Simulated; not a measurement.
# The 3-layer arsenene (AB) between two gates

Aim: screening and gap of the neutral 3-layer arsenene (AB) between oppositely charged gates.

Main program and level: unnamed code; plane-wave DFT, PBE-D3(BJ), built-in PAW (set soft_1); PAW set soft_1, in the first sound run; inputs show where later runs differ.

## Step 1: Set-up

The cell holds 6 atoms: 6 As. Cell: a = 3.610 Å, b = 3.610 Å, c = 51.400 Å, α = 90.0°, β = 90.0°, γ = 120.0°. Regions: layer 1: arsenene, 2 atoms (2 As); layer 2: arsenene, 2 atoms (2 As); layer 3: arsenene, 2 atoms (2 As). Vacuum lies along c.

## Step 2: Relaxing the slab

The starting cell is a guess, so the in-plane lattice and the atoms are relaxed first, with the slab cut off from its images along the normal.

input.yaml

```yaml
crystal:
  lattice:
    - [3.61, 0.0, 0.0]
    - [-1.805, 3.1263517077, 0.0]
    - [0.0, 0.0, 51.3999999983]
  atoms:
    - { symbol: As, position: [0.6666666667, 0.3333333333, 0.4007782101] }
    - { symbol: As, position: [0.3333333333, 0.6666666667, 0.4280155642] }
    - { symbol: As, position: [0.0, 0.0, 0.486381323] }
    - { symbol: As, position: [0.6666666667, 0.3333333333, 0.513618677] }
    - { symbol: As, position: [0.6666666667, 0.3333333333, 0.5719844358] }
    - { symbol: As, position: [0.3333333333, 0.6666666667, 0.5992217899] }
  periodic: [true, true, false]
kpoints:
  mp_grid: { grid: [12, 12, 1] }
hamiltonian:
  xc: pbe
  dispersion: d3bj
  pseudopotentials: { kind: paw, paw: { folder: soft_1 } }
scf:
  occupations: { method: fermi_dirac, width: 0.05 }
  convergence: { dr2_threshold: 1.0e-09 }
relax:
  f_tol: 0.004
  max_steps: 90
  cell: {}
output:
  write_potential: true
  write_density: true
  volumetric_format: npy
```

Started as:

```console
$ dft run input.yaml --threads 4 --pin off --max-ram 16384MiB --backend cpu --events-out ev --progress --plain --runs-dir out
```

Numbers of over 12 decimals in the logs are rounded to 6 here.

The program printed:

```text
Warning: relax.cell: scf.convergence.dr2_threshold = 1e-9 eV is looser than the 1.47044407391e-10 eV advised for a relaxation that steers and ends on the stress (1e-10 eV for each atom of the cell: 6, times the square of relax.cell.stress_2d_tol = 0.05 N/m over 20.2 Å (the atoms' height at the walk's start and 5 Å past either face), 2.475e-2 GPa, over a crystal's default 0.05). What an SCF threshold leaves in a stress goes as its square root, and in the free energy as the threshold itself, and one threshold admits the most on a small cell: [figures from the program's tests cut] Set scf.convergence.dr2_threshold to 1.47044407391e-10 eV or tighter. [rest of the remark cut]
Engine: dft, aarch64-unknown-linux-gnu
Pseudopotentials: kind: paw
Pseudopotential: As, paw, valence charge 15, recommended cutoff 420 eV (normal), soft_1/As.paw
Functional definition: PBE
  parameter kappa = 0.804
  parameter beta = 0.066725
  exchange = pbe_x(kappa = kappa, mu = beta*pi^2/3)
  correlation = pbe_c(beta = beta)
Crystal: 6 atoms, lattice volume = 580.107 Å³
Basis set: ecut = 420 eV, 11223 PW (Γ), exchange–correlation on 50×50×720 points (8 copies of the dense FFT grid, shifted against one another)
Bands: 54, of which v1, the nominal top of the filled ones, is band 45 counted from 1 (44 counted from 0)
Symmetry: 6 space group operations
Space group: P3m1 (ITA 156), of the structure as read, at distance tolerance 8.3e-5 Å
k-points: 19 of 144 (time reversal used)
Non-local potential: As, projectors of the file, l = 0: 2, l = 1: 2, l = 2: 3, l = 3: 1
PAW form: soft (Blöchl's): semilocal exchange-correlation on the pseudo side does not see the compensation charge
PAW one-centre angular grid: As, 590 points (default); XC on 64 Gauss nodes
Initial density: superposition of atomic densities (neutral atoms: chi_scale 0, normalization atom)
Initial wavefunctions: pseudopotential atomic-orbital guess
Functional: x = pbe(κ = 0.804, μ = 0.219515), c = pbe(β = 0.066725)
iter 1 solved again at ethr=8.59e-4 eV; its pass at ethr=3.10e-3 eV (dr2=7.73e-1 eV) is discarded
SCF iter   1: F=—  HF=-29138.435773 eV  |F-HF|=—  |Δ(HF+E_count)|=         —  Δρ=1.26e-2  dr2=7.75e-1  ethr=8.59e-4  ⟨swp⟩=1.9  Hψ=6465  notcnv=0
preconditioner: auto → LDOS  [metal: Δε(μ)=0.024 eV  Ē_g=8.851 eV  σ=0.050 eV  W_gap=0.12  n_scr=32 (ndim 8)  ℏωp=8.4 eV  f_vac=0.725  D(μ)=1.42/eV (n_scr^D=10)  β→1.0]
SCF iter   2: F=—  HF=-29138.326928 eV  |F-HF|=—  |Δ(HF+E_count)|=   1.09e-1  Δρ=1.61e-3  dr2=3.33e-2  ethr=8.59e-4  ⟨swp⟩=3.5  Hψ=1656  notcnv=0
SCF iter   3: F=—  HF=-29138.330155 eV  |F-HF|=—  |Δ(HF+E_count)|=   3.23e-3  Δρ=8.73e-4  dr2=2.28e-2  ethr=3.70e-5  ⟨swp⟩=3.1  Hψ=2401  notcnv=0
SCF iter   4: F=—  HF=-29138.325831 eV  |F-HF|=—  |Δ(HF+E_count)|=   4.32e-3  Δρ=2.45e-4  dr2=1.51e-3  ethr=2.53e-5  ⟨swp⟩=2.1  Hψ=1416  notcnv=0
SCF iter   5: F=—  HF=-29138.325483 eV  |F-HF|=—  |Δ(HF+E_count)|=   3.48e-4  Δρ=1.36e-4  dr2=4.16e-4  ethr=1.67e-6  ⟨swp⟩=2.9  Hψ=1899  notcnv=0
SCF iter   6: F=—  HF=-29138.325413 eV  |F-HF|=—  |Δ(HF+E_count)|=   7.01e-5  Δρ=3.09e-5  dr2=7.10e-5  ethr=4.63e-7  ⟨swp⟩=3.4  Hψ=1762  notcnv=0
SCF iter   7: F=—  HF=-29138.325412 eV  |F-HF|=—  |Δ(HF+E_count)|=   9.51e-7  Δρ=1.59e-5  dr2=1.93e-5  ethr=7.88e-8  ⟨swp⟩=2.3  Hψ=1326  notcnv=0
SCF iter   8: F=—  HF=-29138.325410 eV  |F-HF|=—  |Δ(HF+E_count)|=   2.21e-6  Δρ=6.56e-6  dr2=2.48e-6  ethr=2.14e-8  ⟨swp⟩=2.7  Hψ=1320  notcnv=0
SCF iter   9: F=—  HF=-29138.325418 eV  |F-HF|=—  |Δ(HF+E_count)|=   8.41e-6  Δρ=3.01e-6  dr2=2.75e-7  ethr=2.76e-9  ⟨swp⟩=2.9  Hψ=1362  notcnv=0
SCF iter  10: F=—  HF=-29138.325418 eV  |F-HF|=—  |Δ(HF+E_count)|=   1.10e-8  Δρ=9.70e-7  dr2=3.59e-8  ethr=3.06e-10  ⟨swp⟩=2.7  Hψ=1923  notcnv=0
SCF iter  11: F=—  HF=-29138.325418 eV  |F-HF|=—  |Δ(HF+E_count)|=   9.12e-9  Δρ=3.03e-7  dr2=3.92e-9  ethr=3.99e-11  ⟨swp⟩=2.1  Hψ=1406  notcnv=0
SCF iter  12: F=-29138.325418 eV  HF=-29138.325418 eV  |F-HF|=8.00e-10  |Δ(HF+E_count)|=   2.66e-9  Δρ=8.71e-8  dr2=3.61e-10  ethr=1.11e-12  ⟨swp⟩=10.3  Hψ=6593  notcnv=0
SCF 1 converged in 12 iterations: F = -29138.325418 eV  dr2 = 3.61e-10
  greatest PAW one-centre occupation: 0.999 electrons in one spin orbital (limit 2), on the As atom at site 2 (counted from 0), in its partial waves of l = 2
relax step   1: F+E_penalty+E_count = -29138.32541847 eV  Δ(F+E_penalty+E_count) = +0.000e0 eV  max|allowed force component| = 7.220e-1 eV/Å  Δτ_max = 0.0000 Å  P = -0.597 N/m  Ω = 580.107 Å³  fix = [c, alpha, beta]  reactions: c +0.000 N/m  (12 SCF iters, accepted)
Crystal: 6 atoms, lattice volume = 582.185 Å³
Basis set: ecut = 420 eV, 11259 PW (Γ), exchange–correlation on 50×50×720 points (8 copies of the dense FFT grid, shifted against one another)
Initial density: handed on by an earlier stage of this run
Initial wavefunctions: those handed on with the density
iter 1 solved again at ethr=6.72e-5 eV; its pass at ethr=3.10e-3 eV (dr2=6.05e-2 eV) is discarded
SCF iter   1: F=—  HF=-29138.458892 eV  |F-HF|=—  |Δ(HF+E_count)|=         —  Δρ=4.78e-3  dr2=6.04e-2  ethr=6.72e-5  ⟨swp⟩=2.2  Hψ=5153  notcnv=0
preconditioner: auto → LDOS  [metal: Δε(μ)=0.048 eV  Ē_g=8.873 eV  σ=0.050 eV  W_gap=0.23  n_scr=32 (ndim 8)  ℏωp=8.4 eV  f_vac=0.728  D(μ)=1.10/eV (n_scr^D=8)  β→1.0]
SCF iter   2: F=—  HF=-29138.466171 eV  |F-HF|=—  |Δ(HF+E_count)|=   7.28e-3  Δρ=1.11e-3  dr2=2.32e-2  ethr=6.72e-5  ⟨swp⟩=3.0  Hψ=1815  notcnv=0
SCF iter   3: F=—  HF=-29138.463165 eV  |F-HF|=—  |Δ(HF+E_count)|=   3.01e-3  Δρ=5.63e-4  dr2=1.16e-2  ethr=2.58e-5  ⟨swp⟩=2.8  Hψ=1617  notcnv=0
SCF iter   4: F=—  HF=-29138.461897 eV  |F-HF|=—  |Δ(HF+E_count)|=   1.27e-3  Δρ=1.74e-4  dr2=5.40e-4  ethr=1.29e-5  ⟨swp⟩=2.5  Hψ=1432  notcnv=0
SCF iter   5: F=—  HF=-29138.461771 eV  |F-HF|=—  |Δ(HF+E_count)|=   1.26e-4  Δρ=6.23e-5  dr2=3.02e-4  ethr=6.00e-7  ⟨swp⟩=3.2  Hψ=1664  notcnv=0
SCF iter   6: F=—  HF=-29138.461752 eV  |F-HF|=—  |Δ(HF+E_count)|=   1.84e-5  Δρ=2.21e-5  dr2=6.97e-5  ethr=3.35e-7  ⟨swp⟩=1.8  Hψ=1190  notcnv=0
SCF iter   7: F=—  HF=-29138.461751 eV  |F-HF|=—  |Δ(HF+E_count)|=   1.34e-6  Δρ=1.28e-5  dr2=1.09e-5  ethr=7.74e-8  ⟨swp⟩=2.1  Hψ=1236  notcnv=0
SCF iter   8: F=—  HF=-29138.461751 eV  |F-HF|=—  |Δ(HF+E_count)|=   5.86e-7  Δρ=4.07e-6  dr2=6.65e-7  ethr=1.22e-8  ⟨swp⟩=2.7  Hψ=1376  notcnv=0
SCF iter   9: F=—  HF=-29138.461759 eV  |F-HF|=—  |Δ(HF+E_count)|=   8.68e-6  Δρ=1.52e-6  dr2=6.69e-8  ethr=7.38e-10  ⟨swp⟩=3.0  Hψ=1746  notcnv=0
SCF iter  10: F=—  HF=-29138.461759 eV  |F-HF|=—  |Δ(HF+E_count)|=   2.11e-8  Δρ=5.53e-7  dr2=4.12e-9  ethr=7.44e-11  ⟨swp⟩=2.9  Hψ=1521  notcnv=0
[...]
SCF iter   8: F=—  HF=-29138.512026 eV  |F-HF|=—  |Δ(HF+E_count)|=   3.42e-8  Δρ=1.12e-6  dr2=1.85e-8  ethr=5.15e-10  ⟨swp⟩=2.7  Hψ=1369  notcnv=0
SCF iter   9: F=—  HF=-29138.512026 eV  |F-HF|=—  |Δ(HF+E_count)|=   1.84e-8  Δρ=4.96e-7  dr2=9.54e-9  ethr=2.05e-11  ⟨swp⟩=3.1  Hψ=1853  notcnv=0
SCF iter  10: F=—  HF=-29138.512026 eV  |F-HF|=—  |Δ(HF+E_count)|=   1.99e-9  Δρ=3.08e-7  dr2=3.15e-9  ethr=1.06e-11  ⟨swp⟩=2.3  Hψ=1273  notcnv=0
SCF iter  11: F=-29138.512026 eV  HF=-29138.512026 eV  |F-HF|=5.68e-10  |Δ(HF+E_count)|=  1.82e-10  Δρ=7.53e-8  dr2=8.81e-11  ethr=1.11e-12  ⟨swp⟩=8.0  Hψ=6628  notcnv=0
SCF 3 converged in 11 iterations: F = -29138.512026 eV  dr2 = 8.81e-11
relax step   3: F+E_penalty+E_count = -29138.51202644 eV  Δ(F+E_penalty+E_count) = -5.027e-2 eV  max|allowed force component| = 2.713e-1 eV/Å  Δτ_max = 0.1361 Å  P = +0.589 N/m  Ω = 580.578 Å³  energy of the carried Pulay correction = -1.870e-5 eV  fix = [c, alpha, beta]  reactions: c +0.000 N/m  (11 SCF iters, accepted)
[...]
relax step   4: F+E_penalty+E_count = -29138.53588148 eV  Δ(F+E_penalty+E_count) = -2.386e-2 eV  max|allowed force component| = 6.176e-2 eV/Å  Δτ_max = 0.1212 Å  P = +0.622 N/m  Ω = 581.592 Å³  energy of the carried Pulay correction = -5.894e-5 eV  fix = [c, alpha, beta]  reactions: c +0.000 N/m  (10 SCF iters, accepted)
[...]
relax step   5: F+E_penalty+E_count = -29138.53825478 eV  Δ(F+E_penalty+E_count) = -2.373e-3 eV  max|allowed force component| = 8.978e-2 eV/Å  Δτ_max = 0.0970 Å  P = +0.972 N/m  Ω = 582.751 Å³  energy of the carried Pulay correction = -1.048e-4 eV  fix = [c, alpha, beta]  reactions: c +0.000 N/m  (10 SCF iters, accepted)
[...]
relax step   6: F+E_penalty+E_count = -29138.54361721 eV  Δ(F+E_penalty+E_count) = -5.362e-3 eV  max|allowed force component| = 3.155e-2 eV/Å  Δτ_max = 0.0751 Å  P = -0.364 N/m  Ω = 590.524 Å³  energy of the carried Pulay correction = -4.104e-4 eV  fix = [c, alpha, beta]  reactions: c -0.000 N/m  (10 SCF iters, accepted)
[...]
relax step   7: F+E_penalty+E_count = -29138.54420674 eV  Δ(F+E_penalty+E_count) = -5.895e-4 eV  max|allowed force component| = 1.850e-3 eV/Å  Δτ_max = 0.0035 Å  P = -0.018 N/m  Ω = 588.423 Å³  energy of the carried Pulay correction = -3.282e-4 eV  fix = [c, alpha, beta]  reactions: c -0.000 N/m  (8 SCF iters, accepted)
Initial wavefunctions: pseudopotential atomic-orbital guess (no wavefunctions were taken with the density)
iter 1 solved again at ethr=1.89e-7 eV; its pass at ethr=3.10e-3 eV (dr2=1.70e-4 eV) is discarded
SCF iter   1: F=—  HF=-29138.544389 eV  |F-HF|=—  |Δ(HF+E_count)|=         —  Δρ=1.18e-5  dr2=6.26e-8  ethr=1.89e-7  ⟨swp⟩=5.8  Hψ=8828  notcnv=0
eigensolver tolerance schedule: the retry pair's looser diagonalisation over-reported the residual by 2715.86 of it (diagonalisation noise at 0.20 of the residual, at the tolerance the schedule requests for it); recorded, not acted on — ethr = c·dr2/N_el stays at c = 1.0e-1
SCF iter   2: F=—  HF=-29138.544554 eV  |F-HF|=—  |Δ(HF+E_count)|=   1.65e-4  Δρ=1.55e-6  dr2=1.78e-8  ethr=6.96e-11  ⟨swp⟩=4.9  Hψ=3157  notcnv=0
SCF iter   3: F=—  HF=-29138.544553 eV  |F-HF|=—  |Δ(HF+E_count)|=   1.23e-6  Δρ=6.99e-7  dr2=9.61e-9  ethr=1.98e-11  ⟨swp⟩=2.6  Hψ=1975  notcnv=0
SCF iter   4: F=—  HF=-29138.544554 eV  |F-HF|=—  |Δ(HF+E_count)|=   1.03e-6  Δρ=4.02e-7  dr2=6.29e-9  ethr=1.07e-11  ⟨swp⟩=3.1  Hψ=1916  notcnv=0
SCF iter   5: F=-29138.544554 eV  HF=-29138.544554 eV  |F-HF|=8.37e-10  |Δ(HF+E_count)|=   1.77e-7  Δρ=9.57e-8  dr2=2.05e-10  ethr=1.11e-12  ⟨swp⟩=12.4  Hψ=8071  notcnv=0
SCF 8 converged in 5 iterations: F = -29138.544554 eV  dr2 = 2.05e-10
relax step   8: F+E_penalty+E_count = -29138.54455439 eV  Δ(F+E_penalty+E_count) = -3.476e-4 eV  max|allowed force component| = 1.777e-3 eV/Å  Δτ_max = 0.0000 Å  P = -0.013 N/m  Ω = 588.423 Å³  fix = [c, alpha, beta]  reactions: c -0.000 N/m  stress off target by 1.34e-2 N/m on what of the cell is left free  SCF on the basis re-selected at this cell (its energy is not comparable with the rows above)  (5 SCF iters)
basis re-selected at this cell: Δ(F+E_penalty+E_count) = -3.476e-4 eV, ΔP = +0.005 N/m vs the last step (what re-selecting the basis moved, of the pressure what is left beyond the Pulay correction that the steps carried, after the strain that the cell walked since its last selection, with what the two solves' SCF thresholds leave and, on support functions, any second-order correction that the steps lacked; it is no m [...]
WARN: The output density's exchange-correlation potential varies sharply where the density is thin. Do not read a vacuum level from v_tot or v_xc, or from such a field of the output density. On a cell that repeats whose density bears no net charge and no dipole along the vacuum's axis use v_es (v_loc + v_h of the components); under efield.dipole_correction with no amplitude use v_es + v_field, which holds any externa [...]
SCF converged after 5 iterations
Free energy (F): -29138.544554 eV
Harris-Foulkes:  -29138.544554 eV  (|F-HF|=8.37e-10)
Internal energy: -29138.534692 eV  (E = F + TS)
E sigma→0 (E₀):  -29138.539623 eV
Entropy (-TS):   -0.009863 eV (-1.644 meV/atom)
Fermi energy:    -4.141992 eV
--- Per-component energies (eV) ---
  E_band       = -2750.079024
  E_kinetic    = 578.954894
  E_local      = -571173.633373  (includes V_loc(G=0)·N_el)
  E_nonlocal   = -2357.607033
  E_hartree    = 285657.579371
  E_xc         = -420.149883
  E_vxc        = -439.099330  (∫ρ·V_xc dr)
  E_paw        = -12080.412959  (= ΣΔE_a)
  E_vpaw       = -673.858347  (= ΣTr[D̂ρ^β])
  E_aug_tail   = -0.000046  (compensation charges beyond the density's cutoff)
  E_ewald      = 270658.588182
  E_disp       = -1.853844  (pairwise vdW)
  E_smearing   = -0.009863  (= −TS)
  E_closure    = -0.000000  (closes the sum)
  Σ components = -29138.544554   (vs F -29138.544554, Δ=0.00e0)
--- Forces (eV/Å), atoms counted from 1 ---
  atom   1  As     0.00000000    -0.00000000     0.00004911
  atom   2  As     0.00000000     0.00000000    -0.00015513
  atom   3  As     0.00000000    -0.00000000    -0.00032706
  atom   4  As    -0.00000000     0.00000000     0.00177663
  atom   5  As     0.00000000     0.00000000     0.00016068
  atom   6  As    -0.00000000    -0.00000000    -0.00150353
  max |Σ_I F_I| component: 7.10e-7 eV/Å
--- 2D stress c σ (N/m, compression-positive) ---
       -0.013408      -0.000000      -0.000000
       -0.000000      -0.013408      -0.000000
       -0.000000      -0.000000      -0.000000
  P = ½ c Tr σ = -0.0134 N/m
--- Band table (eV; the first three rows and the last of 19) ---
  k-point 0: bands = [... 41 lower, -5.5979, -5.4439, -5.4439, -4.3956, -3.8451, -3.2872, -2.6462, -2.6462, ... 5 higher]
  k-point 1: bands = [... 41 lower, -5.7094, -5.6383, -5.4901, -4.0744, -3.3412, -2.8590, -2.5742, -2.4482, ... 5 higher]
  k-point 2: bands = [... 41 lower, -6.0977, -6.0517, -5.4728, -4.7034, -3.2729, -3.0589, -2.3812, -2.0845, ... 5 higher]
  k-point 18: bands = [... 41 lower, -7.5869, -7.4483, -7.2968, -6.6712, -3.4145, -3.0876, -2.9294, -2.0179, ... 5 higher]
  the weakly bound empty levels are not read free of the cell's end (no_gap_told)
--- Relaxed structure (7 steps of the walk, 7 accepted, 1 SCFs on fresh bases) ---
  F+E_penalty+E_count = -29138.54455439 eV   max|allowed force component| = 1.777e-3 eV/Å   (the final SCF, on the basis selected at the relaxed cell)
  cell:  # Å, volume = 588.4228 Å³
    - [3.635782, 0.0, 0]
    - [-1.817891, 3.148680, 0]
    - [0, 0, 51.3999999983]
  atoms:
    - { symbol: As, position: [0.666667, 0.333333, 0.408012] }
    - { symbol: As, position: [0.333333, 0.666667, 0.434386] }
    - { symbol: As, position: [-2.46716227690889e-17, -1.8503717076816678e-17, 0.478095] }
    - { symbol: As, position: [0.666667, 0.333333, 0.504472] }
    - { symbol: As, position: [0.666667, 0.333333, 0.574097] }
    - { symbol: As, position: [0.333333, 0.666667, 0.600938] }
```

Elapsed: 2.3 min, on 4 threads of Arm Neoverse V1, shared host; peak memory 1.3 GiB; 8.9 min of CPU time.

The steps of the relaxation:

```
step  energy less that of the first step (eV)  largest force component (eV/Å)  volume (Å³)
   1                                   0.0000                          0.7220       580.11
   2                                  -0.1363                          0.3791       582.19
   3                                  -0.1866                          0.2713       580.58
   4                                  -0.2105                          0.0618       581.59
   5                                  -0.2128                          0.0898       582.75
   6                                  -0.2182                          0.0316       590.52
   7                                  -0.2188                          0.0019       588.42
  8*                                  -0.2191                          0.0018       588.42
```

Relaxation steps marked * repeat the geometry before them on a plane-wave basis chosen anew for their cell, so energy and pressure can jump there.

The run keeps the 6 symmetry operations that it works with, so distortions that break them were not tested.

```
cell as run  before  after  change
      a (Å)   3.610  3.636  +0.7 %
      b (Å)   3.610  3.636  +0.7 %
```

The atoms that moved most (Å, along periodic axes as changes of fractional coordinates times the final cell, across vacuum about the mean position):

```
atom     dx     dy      dz  length
 As4  0.000  0.000  -0.470   0.470
 As3  0.000  0.000  -0.426   0.426
 As1  0.000  0.000   0.372   0.372
 As2  0.000  0.000   0.327   0.327
 As5  0.000  0.000   0.109   0.109
 As6  0.000  0.000   0.088   0.088
```

Numbers from this step:

* energy at zero smearing: -29138.5396 eV

The lattice constant a goes from 3.610 to 3.636 Å.

(Part 1 of 3 ends here.)

[Logs are printed without paths, hosts, clocks, repeated set-up lines and the standing remarks that a program may print on its own settings, such as how far it seeks lower states.]

[Hosts, paths, dates, database ids (printed as entryN), source tags and the programs' standing remarks are cut or masked in the printed files.]

[Maps of the electrostatic potential energy from the program leave out the sawtooth potential of an applied field or a dipole correction, so their vacuum need not be flat; planar profiles and work functions include it.]
